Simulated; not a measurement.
# Calculated records

**Stretching the Cr chain started as a zigzag**

The cell holds 2 atoms: 2 Cr. Cell: a = 9.000 Å, b = 7.500 Å, c = 6.881 Å, α = 90.0°, β = 90.0°, γ = 90.0°. Vacuum lies along a and b. The structure's axis is c.

```xyz
2
Lattice="9.0000 0.0000 0.0000 0.0000 7.5000 0.0000 0.0000 0.0000 6.8809" Properties=species:S:1:pos:R:3
Cr    4.4901    3.7500    0.0000
Cr    4.5099    3.7500    3.4405
```

| Property | Result |
| --- | --- |
| method | DFT PBE, plane waves, PAW; relaxation at a fixed period (and 3 further levels or steps) |
| program | unnamed code |
| settings of one run | stretch 1.3, cutoff 420 eV, 1×1×12 k-mesh, Fermi-Dirac occupations, smearing width 0.05 eV, collinear spin, starting moments 4.19 4.19 μB |
| cost | 20 runs, 14 min in all on 4 threads of Arm Neoverse V2, shared host (the runs of this entry) |
| notes | In doubt: warnings of the run leave room for a lower electronic state, so energies may not be the lowest and differences between runs may mislead. The run is spin-polarised, with a total moment of 10.64 μB a cell (absolute 10.64). Values taken over the cell’s volume include its vacuum. The program’s warnings: other magnetic order. No search over magnetic orders was made; another may lie lower. |
| relaxed cell length | 5.293 Å |
| conductance at period × 0.88 | 1.00 G₀ |
| conductance at period × 1.0 | 1.06 G₀ |
| conductance at period × 1.13 | 1.40 G₀ |
| conductance at period × 1.3 | 1.07 G₀ |
| absolute moment at period × 0.88 | 10.1 μB |
| absolute moment at period × 1.0 | 10.1 μB |
| absolute moment at period × 1.3 | 10.6 μB |

The moment is 10.07 μB at the shortest period and 10.64 μB at the longest. At the relaxed period it forms two rows 0.84 Å apart, with 2.78 Å between atoms of unlike rows and 5.29 Å along a row: a zigzag.

[Logs are printed without paths, hosts, clocks, repeated set-up lines and the standing remarks that a program may print on its own settings, such as how far it seeks lower states.]

[Hosts, paths, dates, database ids (printed as entryN), source tags and the programs' standing remarks are cut or masked in the printed files.]
